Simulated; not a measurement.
# Calculated records

```
The 2H-MoSSe monolayer between two gates
1.0
     3.21717    0.00000    0.00000
    -1.60858    2.78615    0.00000
     0.00000    0.00000   36.64295
Se Mo S
1 1 1
Direct
  0.33333 0.66667 0.45575
  0.00000 0.00000 0.50240
  0.33333 0.66667 0.54425
# method: plane-wave DFT, PBE-D3(BJ), built-in PAW (and 1 further level or step)
# program: unnamed code
# settings of one run: cutoff 420 eV, 54×54×1 k-mesh, Fermi-Dirac occupations, smearing width 0.02585 eV, 1 layers, stack 2H-MoSSe monolayer, gates two, alike, added electrons 0, PAW set soft 2, distance from the layer to a gate 5 Å
# cost: 12 runs, 9.8 min in all on 4 threads of Intel Xeon Platinum 8488C (Sapphire Rapids), shared host (the runs of this entry)
# notes: Spin-orbit coupling is left out, which matters for the bands of elements this heavy.
# gap with uncharged gates: 1.67 eV
# gate voltage at 10×10¹³ holes per cm²: -4.44 V
# Fermi level shift at 10×10¹³ holes per cm²: -0.88 eV
# gate voltage at 10×10¹³ electrons per cm²: +4.31 V
# Fermi level shift at 10×10¹³ electrons per cm²: +0.85 eV
# total capacitance near 8×10¹³ holes per cm²: 4.45 µF/cm²
# mean quantum capacitance near 0.5×10¹³ holes per cm²: 1.9 µF/cm²
```

[Logs are printed without paths, hosts, clocks, repeated set-up lines and the standing remarks that a program may print on its own settings, such as how far it seeks lower states.]

[Hosts, paths, dates, database ids (printed as entryN), source tags and the programs' standing remarks are cut or masked in the printed files.]

[Maps of the electrostatic potential energy from the program leave out the sawtooth potential of an applied field or a dipole correction, so their vacuum need not be flat; planar profiles and work functions include it.]
